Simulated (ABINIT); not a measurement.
Entries from a set of simulations; values are calculated unless marked as measured.

```xyz
5
Lattice="4.058 0.000 0.000 0.000 4.058 0.000 0.000 0.000 4.058" Properties=species:S:1:pos:R:3 pbc="T T T" subject="RbHgH3 (Pm-3m): zone-centre phonons" method="DFT LDA, scalar-relativistic, plane waves, PseudoDojo norm-conserving pseudopotentials" program="ABINIT 10.8.3" settings_of_one_run="cutoff 31 Ha, 6×6×6 k-mesh, nonlocal form Legendre, methfessel-paxton occupations, smearing width 0.01 Ha, q point (0, 0, 0), tolvrs 1.00e-10" notes="The structure was built from a prototype and need not be the compound’s stable phase. Spin-orbit coupling is left out, which can matter for the heavy elements here. In a metal the frequencies hang on the k mesh and the smearing, most of all near Kohn anomalies." space_group_after_relaxation="Pm-3m" volume_per_atom="13.4 Å³" highest_optical_zone_centre_mode_no_lo_to_term="1029 cm⁻¹" lowest_optical_zone_centre_mode="98.3 cm⁻¹" imaginary_optical_modes_at_the_zone_centre_no_q_mesh_in_this_session="none"
Rb    0.000    0.000    0.000
Hg    2.029    2.029    2.029
H     2.029    2.029    0.000
H     2.029    0.000    2.029
H     0.000    2.029    2.029
```

Wall times in the study that this comes from, which may hold more runs than are used here (ABINIT, LDA, RbHgH3, 5 atoms), on shared hosts:

| run | k-mesh | cutoff | hardware | runs | wall time |
| --- | --- | --- | --- | --- | --- |
| single point | 4×4×4 | 31 Ha | 4 MPI ranks of Arm Neoverse V2 | 1 | 14 s |
| relax cell and atoms | 4×4×4 | 32 Ha | 4 MPI ranks of Arm Neoverse V2 | 2 | 15 s to 3.1 min each |
| relax cell and atoms | 6×6×6 | 39 Ha | 4 MPI ranks of Arm Neoverse V2 | 1 | 69 s |
| single point | 6×6×6 | 31 Ha | 4 MPI ranks of Arm Neoverse V2 | 1 | 18 s |
| zone-centre linear response | 6×6×6 | 31 Ha | 4 MPI ranks of Arm Neoverse V2 | 1 | 2.1 min |
| zone-centre analysis | 6×6×6 | 31 Ha | 1 thread of Arm Neoverse V2 | 2 | 0.51 s each |

Each time is that of one step. Some steps read the files of earlier runs, which need not all be listed here.

[Host names and launcher messages were left out of these logs when they were recorded.]

[Logs are printed without paths, hosts, clocks, repeated set-up lines and the standing remarks that a program may print on its own settings, such as how far it seeks lower states.]

[Hosts, paths, dates, database ids (printed as entryN), source tags and the programs' standing remarks are cut or masked in the printed files.]
